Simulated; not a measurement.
# A CaSnO3/PbZrO3 heterostructure: alignment and tunnelling, part 2 of 5

Wanted: offsets, T(E) and decay with thickness for CaSnO3/PbZrO3. The lead is CaSnO3 perovskite(001) and the layer set into it PbZrO3 perovskite(001), on a common net of side 4.06 Å (+0.0 % and -3.1 % against typed lattice constants near PBE's). Layer spacings come from each crystal relaxed along the normal on that net, and the joins take the mean spacing. The first steps treat the bulk crystals alone. PBEsol has lattice constants of its own, so the true strain differs.

PBEsol DFT, plane waves, PAW files (the session's first sound run).

So far. Step 3 (Band edges, strain 0, crystal CaSnO3 perovskite(001)): The searched edges give 1.51 eV, as on the mesh.

The structure was built from a prototype and need not be the compound's stable phase.

## 4. Relaxing along the normal, strain -0.031, crystal PbZrO3 perovskite(001)

System of this step: ZrPbO3 (PbZrO3). Symmetry: P4/mmm, No. 123, tetragonal system. Conventional cell: a = 4.060 Å, b = 4.060 Å, c = 4.281 Å, α = 90.00°, β = 90.00°, γ = 90.00°. Nearest to O lie 2 Zr at 2.14 Å. Nearest to Pb lie 12 O at 2.87 to 2.95 Å. O has 2 Zr at 2.03 Å nearest. Nearest to Zr lie 6 O at 2.03 to 2.14 Å. Farther neighbours and most contacts between anions are not listed.

The crystal is held to the common net and relaxed along the normal.

Contents of input.yaml:

```yaml
crystal:
  lattice:
    - [4.06, 0.0, 0.0]
    - [0.0, 4.06, 0.0]
    - [0.0, 0.0, 4.281]
  atoms:
    - { symbol: O, position: [0.5, 0.5, 0.0] }
    - { symbol: Pb, position: [0.0, 0.0, 0.0] }
    - { symbol: O, position: [0.5, 0.0, 0.5] }
    - { symbol: O, position: [0.0, 0.5, 0.5] }
    - { symbol: Zr, position: [0.5, 0.5, 0.5] }
kpoints:
  mp_grid: { grid: [6, 6, 6] }
scf:
  occupations: { method: fixed }
  max_iter: 120
hamiltonian:
  xc: pbesol
output: {}
relax:
  f_tol: 0.01
  max_steps: 40
  cell: { fix: [a, b, angles] }
```

On the command line:

```sh
$ dft run input.yaml --threads 8 --pin off --max-ram 20480MiB --backend cpu --events-out ev --progress --plain --runs-dir out
```

Numbers of over 12 decimals in the logs are rounded to 6 here.

What it wrote:

```text
[...]
Crystal: 5 atoms, lattice volume = 70.566 Å³
Basis set: ecut = 420 eV, 1383 PW (Γ), exchange–correlation on 60×60×60 points (8 copies of the dense FFT grid, shifted against one another)
Bands: 27, of which v1, the nominal top of the filled ones, is band 22 counted from 1 (21 counted from 0)
Symmetry: 16 space group operations
[...]
k-points: 40 of 216
[...]
SCF iter   1: F=—  HF=-17570.760205 eV  |F-HF|=—  |Δ(HF+E_count)|=         —  Δρ=1.73e-2  dr2=1.89e-1  ethr=1.77e-3  ⟨swp⟩=4.8  Hψ=4353  notcnv=0  defer=99
[...]
SCF iter   7: F=-17570.716760 eV  HF=-17570.716760 eV  |F-HF|=3.57e-9  |Δ(HF+E_count)|=   2.22e-8  Δρ=6.86e-6  dr2=2.91e-8  ethr=2.27e-10  ⟨swp⟩=4.2  Hψ=3730  notcnv=0
SCF 1 converged in 7 iterations: F = -17570.716760 eV  dr2 = 2.91e-8
[...]
relax step   1: F+E_penalty+E_count = -17570.71675973 eV  Δ(F+E_penalty+E_count) = +0.000e0 eV  max|allowed force component| = 1.901e-29 eV/Å  Δτ_max = 0.0000 Å  P = +1.888 GPa  Ω = 70.566 Å³  fix = [a, b, alpha, beta, gamma]  reactions: a +5.820, b +5.820 GPa  (7 SCF iters, dr2 threshold 1.00e-7 eV, accepted)
Crystal: 5 atoms, lattice volume = 69.098 Å³
Basis set: ecut = 420 eV, 1359 PW (Γ), exchange–correlation on 60×60×60 points (8 copies of the dense FFT grid, shifted against one another)
[...]
SCF iter   6: F=-17570.750045 eV  HF=-17570.750044 eV  |F-HF|=1.91e-7  |Δ(HF+E_count)|=   4.29e-7  Δρ=2.25e-5  dr2=3.38e-7  ethr=1.14e-9  ⟨swp⟩=3.6  Hψ=4568  notcnv=0
SCF 2 converged in 6 iterations: F = -17570.750045 eV  dr2 = 3.38e-7
relax step   2: F+E_penalty+E_count = -17570.75004466 eV  Δ(F+E_penalty+E_count) = -3.328e-2 eV  max|allowed force component| = 7.967e-30 eV/Å  Δτ_max = 0.0000 Å  P = +5.355 GPa  Ω = 69.098 Å³  energy of the carried Pulay correction = +5.162e-3 eV  fix = [a, b, alpha, beta, gamma]  reactions: a +8.002, b +8.002 GPa  (6 SCF iters, dr2 threshold 5.00e-7 eV, accepted)
Crystal: 5 atoms, lattice volume = 69.113 Å³
[...]
SCF iter   5: F=-17570.749995 eV  HF=-17570.749995 eV  |F-HF|=3.49e-10  |Δ(HF+E_count)|=   4.05e-9  Δρ=1.82e-6  dr2=1.96e-9  ethr=2.10e-11  ⟨swp⟩=4.6  Hψ=3480  notcnv=0
SCF 3 converged in 5 iterations: F = -17570.749995 eV  dr2 = 1.96e-9
relax step   3: F+E_penalty+E_count = -17570.74999465 eV  Δ(F+E_penalty+E_count) = +5.000e-5 eV  max|allowed force component| = 6.200e-29 eV/Å  Δτ_max = 0.0000 Å  P = +5.317 GPa  Ω = 69.113 Å³  energy of the carried Pulay correction = +5.110e-3 eV  fix = [a, b, alpha, beta, gamma]  reactions: a +7.979, b +7.979 GPa  (5 SCF iters, dr2 threshold 9.22e-9 eV, accepted)
[...]
relax step   4: F+E_penalty+E_count = -17570.74579662 eV  Δ(F+E_penalty+E_count) = +4.198e-3 eV  max|allowed force component| = 1.319e-28 eV/Å  Δτ_max = 0.0000 Å  P = +5.210 GPa  Ω = 69.113 Å³  fix = [a, b, alpha, beta, gamma]  reactions: a +7.908, b +7.908 GPa  stress off target by 1.87e-1 GPa on what of the cell is left free  SCF on the basis re-selected at this cell (its energy is not comparable with the rows above)  (7 SCF iters)
[...]
relax step   5: F+E_penalty+E_count = -17570.74596694 eV  Δ(F+E_penalty+E_count) = -1.703e-4 eV  max|allowed force component| = 1.191e-28 eV/Å  Δτ_max = 0.0000 Å  P = +5.314 GPa  Ω = 69.072 Å³  energy of the carried Pulay correction = +1.466e-4 eV  fix = [a, b, alpha, beta, gamma]  reactions: a +7.971, b +7.971 GPa  (5 SCF iters, dr2 threshold 8.74e-8 eV, accepted)
[...]
SCF iter   5: F=-17570.745928 eV  HF=-17570.745928 eV  |F-HF|=2.55e-11  |Δ(HF+E_count)|=  1.53e-10  Δρ=4.39e-7  dr2=3.08e-11  ethr=1.00e-12  ⟨swp⟩=3.2  Hψ=4606  notcnv=0
SCF 6 converged in 5 iterations: F = -17570.745928 eV  dr2 = 3.08e-11
relax step   6: F+E_penalty+E_count = -17570.74592751 eV  Δ(F+E_penalty+E_count) = +3.943e-5 eV  max|allowed force component| = 1.508e-28 eV/Å  Δτ_max = 0.0000 Å  P = +5.312 GPa  Ω = 69.072 Å³  fix = [a, b, alpha, beta, gamma]  reactions: a +7.970, b +7.970 GPa  stress off target by 3.48e-3 GPa on what of the cell is left free  SCF on the basis re-selected at this cell (its energy is not comparable with the rows above)  (5 SCF iters)
[...]
SCF converged after 5 iterations
Free energy (F): -17570.745928 eV
[...]
Internal energy: -17570.745928 eV  (E = F + TS)
E sigma→0 (E₀):  -17570.745928 eV
Fermi energy:    10.107836 eV
[...]
--- Stress (GPa, compression-positive) ---
        7.970059       0.000000       0.000000
        0.000000       7.970059       0.000000
        0.000000       0.000000      -0.003483
  P = ⅓ Tr σ = 5.3122 GPa (53.122 kbar)
--- Relaxed structure (4 steps of the walk, 4 accepted, 2 SCFs on fresh bases) ---
[...]
cell:  # Å, volume = 69.0721 Å³
    - [4.06, 0.0, 0.0]
    - [0.0, 4.06, 0.0]
    - [0.0, 0.0, 4.190351]
  atoms:
    - { symbol: O, position: [0.500000, 0.500000, 0.0] }
    - { symbol: Pb, position: [0, 0, 0.0] }
    - { symbol: O, position: [0.500000, 0, 0.500000] }
    - { symbol: O, position: [0, 0.500000, 0.500000] }
    - { symbol: Zr, position: [0.500000, 0.500000, 0.500000] }
```

Elapsed: 2.6 s, on 8 threads of INTEL XEON PLATINUM 8581C at 2.10GHz (Emerald Rapids), shared host; peak memory 0.55 GiB.

Relaxation path:

| step | energy less that of the first step (eV) | largest force component (eV/Å) | pressure (GPa) | volume (Å³) |
| --- | --- | --- | --- | --- |
| 1 | 0.0000 | 0.0000 | 1.89 | 70.57 |
| 2 | -0.0333 | 0.0000 | 5.35 | 69.10 |
| 3 | -0.0332 | 0.0000 | 5.32 | 69.11 |
| 4* | -0.0290 | 0.0000 | 5.21 | 69.11 |
| 5 | -0.0292 | 0.0000 | 5.31 | 69.07 |
| 6* | -0.0292 | 0.0000 | 5.31 | 69.07 |

Relaxation steps marked * repeat the geometry before them on a plane-wave basis chosen anew for their cell, so energy and pressure can jump there.

The run keeps the 16 symmetry operations that it works with, so distortions that break them were not tested.

| conventional cell, symmetrised | before | after | change |
| --- | --- | --- | --- |
| a (Å) | 4.060 | 4.060 | +0.0 % |
| b (Å) | 4.060 | 4.060 | +0.0 % |
| c (Å) | 4.281 | 4.190 | -2.1 % |
| volume (Å³/atom) | 14.11 | 13.81 | -2.1 % |

The relaxed structure:

```cif
data_structure
_symmetry_space_group_name_H-M 'P 1'
_symmetry_Int_Tables_number 1
_cell_length_a 4.0600
_cell_length_b 4.0600
_cell_length_c 4.1904
_cell_angle_alpha 90.000
_cell_angle_beta 90.000
_cell_angle_gamma 90.000
_cell_volume 69.07
loop_
_atom_site_label
_atom_site_type_symbol
_atom_site_fract_x
_atom_site_fract_y
_atom_site_fract_z
_atom_site_occupancy
O1 O 0.50000 0.50000 0.00000 1
Pb2 Pb 0.00000 0.00000 0.00000 1
O3 O 0.50000 0.00000 0.50000 1
O4 O 0.00000 0.50000 0.50000 1
Zr5 Zr 0.50000 0.50000 0.50000 1
```

This step gave:

```yaml
free_energy: -17570.7459 eV
fermi_energy: 10.11 eV
pressure: 5.312 GPa
```

The cell shrank by 2.1 % in volume.

## 5. Band edges, strain -0.031, crystal PbZrO3 perovskite(001)

The band edges of the next crystal.

Edit input.yaml of step 4 so:

```diff
@@ -4,3 +4,3 @@
     - [0.0, 4.06, 0.0]
-    - [0.0, 0.0, 4.281]
+    - [0.0, 0.0, 4.19035143]
   atoms:
@@ -13,2 +13,3 @@
   mp_grid: { grid: [6, 6, 6] }
+  band_path: { path: [VBM, CBM], npoints: 24 }
 scf:
@@ -18,6 +19,7 @@
   xc: pbesol
-output: {}
-relax:
-  f_tol: 0.01
-  max_steps: 40
-  cell: { fix: [a, b, angles] }
+output:
+  eigenvalues: true
+checkpoint:
+  write: PbZrO3.run
+  compress: false
+  write_wavefunctions: false
```

What it wrote:

```text
[...]
Crystal: 5 atoms, lattice volume = 69.072 Å³
Basis set: ecut = 420 eV, 1359 PW (Γ)
Bands: 27, of which v1, the nominal top of the filled ones, is band 22 counted from 1 (21 counted from 0)
Symmetry: 16 space group operations
[...]
k-points: 40 of 216
[...]
SCF iter   1: F=—  HF=-17570.789888 eV  |F-HF|=—  |Δ(HF+E_count)|=         —  Δρ=1.75e-2  dr2=1.88e-1  ethr=1.77e-3  ⟨swp⟩=4.9  Hψ=4385  notcnv=0  defer=103
[...]
SCF iter   7: F=-17570.745897 eV  HF=-17570.745897 eV  |F-HF|=6.67e-9  |Δ(HF+E_count)|=   8.54e-8  Δρ=5.20e-6  dr2=1.42e-8  ethr=2.27e-10  ⟨swp⟩=8.0  Hψ=3509  notcnv=0
SCF 1 converged in 7 iterations: F = -17570.745897 eV  dr2 = 1.42e-8
[...]
SCF converged after 7 iterations
Free energy (F): -17570.745897 eV
[...]
Internal energy: -17570.745897 eV  (E = F + TS)
E sigma→0 (E₀):  -17570.745897 eV
Fermi energy:    10.107843 eV
[...]
--- Band table (eV; the first three rows and the last of 40) ---
  k-point 0: bands = [... 18 lower, 8.9405, 9.5725, 9.7227, 9.7227, 13.7547, 13.7547, 13.8318, 16.5459, ... 1 higher]
  k-point 1: bands = [... 18 lower, 8.8112, 9.0035, 9.6892, 9.6892, 13.8388, 14.2388, 14.2388, 15.3010, ... 1 higher]
  k-point 2: bands = [... 18 lower, 8.7087, 9.3128, 9.6722, 9.6722, 13.5154, 13.8530, 15.0110, 15.0110, ... 1 higher]
  k-point 39: bands = [... 18 lower, 6.4835, 9.9234, 9.9234, 10.0335, 15.8589, 15.8589, 15.8823, 17.4548, ... 1 higher]
```

Wall time 1.5 s (8 threads); peak memory 0.5 GiB.

Numbers from this step:

- gap on the k-mesh: 2.247 eV
- gap on path: 2.247 eV, by band count; negative where bands overlap
- edge places on path: 0, 0 1/A along the path

Levels at VBM (eV): -7.14, -4.15, -2.92, -2.76, -1.78, -1.57, -1.44, -0.59, -0.44, 0.00, 2.25, 3.70, 5.07, 5.23, 6.84.

The searched edges give 2.25 eV, as on the mesh.

## 6. Transmission through the layer, stack CaSnO3 10 / PbZrO3 2, barrier thickness 4.14 Å

This step: PBEsol DFT, plane waves, PAW files; ballistic transmission by layer matching, the first crystal as both leads.

System of this step: CaSnO3 (10) / PbZrO3 (2). The cell holds 30 atoms: 18 O, 5 Ca, 5 Sn, 1 Pb and 1 Zr. Cell: a = 4.060 Å, b = 4.060 Å, c = 24.187 Å, α = 90.0°, β = 90.0°, γ = 90.0°. Regions: 0: CaSnO3, 25 atoms (15 O, 5 Ca and 5 Sn); 1: PbZrO3, 5 atoms (3 O, 1 Pb and 1 Zr). The structure's axis is c.

The layer is set into the first crystal, whose middle serves as both leads. T(E) is solved over a window about the lead's gap, at the wavevectors (0, 0) and (0.5, 0.5).

Contents of input.yaml:

```yaml
crystal:
  lattice:
    - [4.06, 0.0, 0.0]
    - [0.0, 4.06, 0.0]
    - [0.0, 0.0, 24.186518501]
  atoms:
    - { symbol: O, position: [0.5, 0.5, 0.0] }
    - { symbol: Ca, position: [0.0, 0.0, 0.0] }
    - { symbol: O, position: [0.5, 0.0, 0.0826748466] }
    - { symbol: O, position: [0.0, 0.5, 0.0826748466] }
    - { symbol: Sn, position: [0.5, 0.5, 0.0826748466] }
    - { symbol: O, position: [0.5, 0.5, 0.1653496932] }
    - { symbol: Ca, position: [0.0, 0.0, 0.1653496932] }
    - { symbol: O, position: [0.5, 0.0, 0.2480245398] }
    - { symbol: O, position: [0.0, 0.5, 0.2480245398] }
    - { symbol: Sn, position: [0.5, 0.5, 0.2480245398] }
    - { symbol: O, position: [0.5, 0.5, 0.3306993864] }
    - { symbol: Ca, position: [0.0, 0.0, 0.3306993864] }
    - { symbol: O, position: [0.5, 0.0, 0.413374233] }
    - { symbol: O, position: [0.0, 0.5, 0.413374233] }
    - { symbol: Sn, position: [0.5, 0.5, 0.413374233] }
    - { symbol: O, position: [0.5, 0.5, 0.4960490797] }
    - { symbol: Ca, position: [0.0, 0.0, 0.4960490797] }
    - { symbol: O, position: [0.5, 0.0, 0.5787239263] }
    - { symbol: O, position: [0.0, 0.5, 0.5787239263] }
    - { symbol: Sn, position: [0.5, 0.5, 0.5787239263] }
    - { symbol: O, position: [0.5, 0.5, 0.6613987729] }
    - { symbol: Ca, position: [0.0, 0.0, 0.6613987729] }
    - { symbol: O, position: [0.5, 0.0, 0.7440736195] }
    - { symbol: O, position: [0.0, 0.5, 0.7440736195] }
    - { symbol: Sn, position: [0.5, 0.5, 0.7440736195] }
    - { symbol: O, position: [0.5, 0.5, 0.8287239263] }
    - { symbol: Pb, position: [0.0, 0.0, 0.8287239263] }
    - { symbol: O, position: [0.5, 0.0, 0.9153496932] }
    - { symbol: O, position: [0.0, 0.5, 0.9153496932] }
    - { symbol: Zr, position: [0.5, 0.5, 0.9153496932] }
kpoints:
  mp_grid: { grid: [6, 6, 1] }
scf:
  occupations: { method: fixed }
  max_iter: 120
hamiltonian:
  xc: pbesol
output:
  eigenvalues: true
  transmission:
    leads: [[10, 15]]
    kpoints: [[0.0, 0.0], [0.5, 0.5]]
    e_range: [-1.5, 3.5]
    de: 0.06
  write_potential: true
  write_density: true
  volumetric_format: npy
```

What it wrote:

```text
[...]
Crystal: 30 atoms, lattice volume = 398.681 Å³
Basis set: ecut = 420 eV, 7825 PW (Γ)
Bands: 157, of which v1, the nominal top of the filled ones, is band 127 counted from 1 (126 counted from 0)
Symmetry: 8 space group operations
[...]
k-points: 10 of 36
[...]
SCF iter   1: F=—  HF=-64716.541447 eV  |F-HF|=—  |Δ(HF+E_count)|=         —  Δρ=1.63e-2  dr2=9.08e-1  ethr=1.77e-3  ⟨swp⟩=5.6  Hψ=5728  notcnv=0  defer=266
[...]
SCF iter   9: F=-64716.311895 eV  HF=-64716.311895 eV  |F-HF|=5.75e-8  |Δ(HF+E_count)|=   9.60e-9  Δρ=4.89e-6  dr2=8.39e-8  ethr=3.94e-11  ⟨swp⟩=16.9  Hψ=10035  notcnv=0
SCF 1 converged in 9 iterations: F = -64716.311895 eV  dr2 = 8.39e-8
[...]
transmission: 19 of 76 steps passed
transmission: 32 of 76 steps passed
[...]
transmission: 76 of 76 steps passed
SCF converged after 9 iterations
Free energy (F): -64716.311895 eV
[...]
Internal energy: -64716.311895 eV  (E = F + TS)
E sigma→0 (E₀):  -64716.311895 eV
Fermi energy:    8.925850 eV
[...]
--- Band table (eV; the first three rows and the last of 10) ---
  k-point 0: bands = [... 123 lower, 7.8487, 7.9464, 8.5935, 8.5935, 10.6384, 11.4511, 12.1572, 12.4902, ... 26 higher]
  k-point 1: bands = [... 123 lower, 8.0232, 8.0437, 8.2285, 8.5148, 11.4994, 12.0524, 12.6169, 12.8287, ... 26 higher]
  k-point 2: bands = [... 123 lower, 8.4467, 8.4495, 8.4725, 8.5663, 12.7705, 13.2747, 13.3385, 13.5660, ... 26 higher]
  k-point 9: bands = [... 123 lower, 8.8476, 8.8529, 8.8529, 8.9259, 13.7430, 13.7430, 13.8175, 13.8387, ... 26 higher]
--- Transmission ---
  basis      : 145 plane waves across, 38 finite elements along
  points     : 2, as listed
  energies   : 84 from -1.500000 to 3.480000 eV about the Fermi level, 0.060000 eV apart; the leads are filled to 0.856256 eV, and channels, transmission and decay are at 0.840000 eV
  crystal 0  : O3Ca1Sn1, at the sites [10, 15], period 3.9992 Å, over 20.00 Å; its Hamiltonian steps by up to 6.4 meV
    offset         : up to 0.0000 Å between an atom of the period and one for which it stands
    channels       : 0.000000e0 a spin
    conductance    : none, the energies end too early or step too widely for 300 K: set another output.transmission.e_range or a lower de, or, where they end at an eighth of basis.ecutwfc, a higher one
    slowest decay  : 0.1670 /Å at (0.0000, 0.0000)
  junction   : crystal 0 to crystal 0, 11.70 to 31.88 Å
    transmission   : 0.000000e0 a spin
[...]
```

It took 11 s on 8 threads; peak memory 2.5 GiB; 78 s of CPU time.

Numbers from this step:

- free energy: -64716.3119 eV
- Fermi energy: 8.926 eV
- gap on the k-mesh: 1.713 eV
- potential step in the lower lead: 6.4 meV
- slowest decay in the lead, at its filling level: 0.167 Å⁻¹

One spin. The transmission, mean over the listed wavevectors by energy, zero at the highest filled level on the SCF mesh:

| energy (eV) | transmission, mean over the listed wavevectors |
| --- | --- |
| -1.380 | 2.05 |
| -1.200 | 2.68 |
| -1.020 | 1.29 |
| -0.780 | 1.25 |
| -0.600 | 0.874 |
| -0.420 | 0.874 |
| -0.180 | 0.809 |
| 0.000 | 0 |
| 0.180 | 0 |
| 0.420 | 0 |
| 0.600 | 0 |
| 0.780 | 0 |
| 1.020 | 0 |
| 1.200 | 0 |
| 1.380 | 0 |
| 1.620 | 0.0116 |
| 1.800 | 0.0234 |
| 1.980 | 0.0337 |
| 2.220 | 0.0443 |
| 2.400 | 0.0494 |
| 2.580 | 0.0514 |
| 2.820 | 0.0477 |
| 3.000 | 0.0381 |
| 3.180 | 0.0197 |
| 3.420 | 0.0131 |

Lower lead, k parallel (0, 0); values up to 1.5 1/Å, a degenerate pair printed once or twice; energies at which all values exceed this have no row. The Im kz of the slowest decaying states by energy, zero at the highest filled level on the SCF mesh:

| energy (eV) | decay 1 (Å⁻¹) | decay 2 (Å⁻¹) | decay 3 (Å⁻¹) | decay 4 (Å⁻¹) |
| --- | --- | --- | --- | --- |
| -1.380 | 0.328 | 0.637 | 0.992 | - |
| -1.200 | 0.631 | 0.978 | - | - |
| -1.020 | 0.0624 | 0.161 | 0.220 | 0.300 |
| -0.780 | 0.141 | 0.289 | 0.419 | 0.545 |
| -0.600 | 0.169 | 0.342 | 0.482 | 0.613 |
| -0.420 | 0.187 | 0.381 | 0.527 | 0.607 |
| -0.180 | 0.201 | 0.419 | 0.571 | 0.600 |
| 0.000 | 0.205 | 0.441 | 0.595 | 0.596 |
| 0.180 | 0.204 | 0.458 | 0.589 | 0.616 |
| 0.420 | 0.197 | 0.475 | 0.581 | 0.637 |
| 0.600 | 0.187 | 0.484 | 0.575 | 0.648 |
| 0.780 | 0.173 | 0.491 | 0.568 | 0.657 |
| 1.020 | 0.145 | 0.497 | 0.559 | 0.666 |
| 1.200 | 0.115 | 0.499 | 0.551 | 0.670 |
| 1.380 | 0.0642 | 0.500 | 0.543 | 0.673 |
| 1.620 | 0.498 | 0.531 | 0.674 | 0.721 |
| 1.800 | 0.494 | 0.522 | 0.673 | 0.700 |
| 1.980 | 0.489 | 0.511 | 0.670 | 0.679 |
| 2.220 | 0.480 | 0.496 | 0.649 | 0.665 |
| 2.400 | 0.472 | 0.483 | 0.625 | 0.659 |
| 2.580 | 0.461 | 0.470 | 0.600 | 0.653 |
| 2.820 | 0.444 | 0.449 | 0.564 | 0.642 |
| 3.000 | 0.429 | 0.432 | 0.535 | 0.632 |
| 3.180 | 0.411 | 0.414 | 0.504 | 0.620 |
| 3.420 | 0.382 | 0.386 | 0.458 | 0.603 |

Lower lead, k parallel (0, 0). The Re kz of states that move upwards by energy, zero at the highest filled level on the SCF mesh:

| energy (eV) | channel 1 (Å⁻¹) | channel 2 (Å⁻¹) | channel 3 (Å⁻¹) | channel 4 (Å⁻¹) | channel 5 (Å⁻¹) | channel 6 (Å⁻¹) |
| --- | --- | --- | --- | --- | --- | --- |
| -1.5000 | -0.627 | -0.627 | -0.407 | -0.212 | - | - |
| -1.2600 | -0.688 | -0.688 | -0.259 | -0.259 | -0.227 | -0.132 |
| -1.0200 | - | - | - | - | - | - |
| -0.7800 | - | - | - | - | - | - |
| -0.4800 | - | - | - | - | - | - |
| -0.2400 | - | - | - | - | - | - |
| 0.0000 | - | - | - | - | - | - |
| 0.2400 | - | - | - | - | - | - |
| 0.4800 | - | - | - | - | - | - |
| 0.7200 | - | - | - | - | - | - |
| 1.0200 | - | - | - | - | - | - |
| 1.2600 | - | - | - | - | - | - |
| 1.5000 | 0.0494 | - | - | - | - | - |
| 1.7400 | 0.130 | - | - | - | - | - |
| 1.9800 | 0.181 | - | - | - | - | - |
| 2.2200 | 0.224 | - | - | - | - | - |
| 2.5200 | 0.272 | - | - | - | - | - |
| 2.7600 | 0.308 | - | - | - | - | - |
| 3.0000 | 0.343 | - | - | - | - | - |
| 3.2400 | 0.376 | - | - | - | - | - |

Lower lead, k parallel (0.5, 0.5); values up to 1.5 1/Å, a degenerate pair printed once or twice; energies at which all values exceed this have no row. Im kz of the slowest decaying states against energy, zero at the highest filled level on the SCF mesh:

| energy (eV) | decay 1 (Å⁻¹) | decay 2 (Å⁻¹) | decay 3 (Å⁻¹) | decay 4 (Å⁻¹) |
| --- | --- | --- | --- | --- |
| -1.5000 | 0.601 | 1.15 | 1.23 | 1.31 |
| -1.2600 | 0.624 | 1.08 | 1.22 | 1.22 |
| -1.0200 | 0.643 | 1.01 | 1.05 | 1.22 |
| -0.7800 | 0.566 | 0.659 | 0.911 | 1.21 |
| -0.4800 | 0.128 | 0.675 | 0.738 | 0.987 |
| -0.2400 | 0.185 | 0.444 | 0.685 | 1.14 |
| 0.0000 | 0.0969 | 0.225 | 0.408 | 0.693 |
| 0.2400 | 0.221 | 0.258 | 0.677 | 0.699 |
| 0.4800 | 0.285 | 0.287 | 0.704 | 0.788 |
| 0.7200 | 0.308 | 0.333 | 0.707 | 0.853 |
| 1.0200 | 0.333 | 0.374 | 0.710 | 0.905 |
| 1.2600 | 0.349 | 0.398 | 0.710 | 0.932 |
| 1.5000 | 0.364 | 0.416 | 0.709 | 0.951 |
| 1.7400 | 0.376 | 0.428 | 0.707 | 0.964 |
| 1.9800 | 0.386 | 0.436 | 0.703 | 0.972 |
| 2.2200 | 0.393 | 0.440 | 0.699 | 0.976 |
| 2.5200 | 0.400 | 0.439 | 0.692 | 0.976 |
| 2.7600 | 0.402 | 0.434 | 0.685 | 0.973 |
| 3.0000 | 0.401 | 0.425 | 0.676 | 0.967 |
| 3.2400 | 0.396 | 0.411 | 0.667 | 0.955 |

At the listed wavevectors the lead's channels close after -0.06 eV and open again at +1.50 eV (grid energies). At +1.70 eV, 0.2 eV over the upper of these grid energies, the mean transmission is 0.017, and at -0.26 eV it is 0.85. In the worse lead the potential repeats within 6.4 meV, which the program lets pass.

[end of part 2 of 5]

[Logs are printed without paths, hosts, clocks, repeated set-up lines and the standing remarks that a program may print on its own settings, such as how far it seeks lower states.]

[Hosts, paths, dates, database ids (printed as entryN), source tags and the programs' standing remarks are cut or masked in the printed files.]
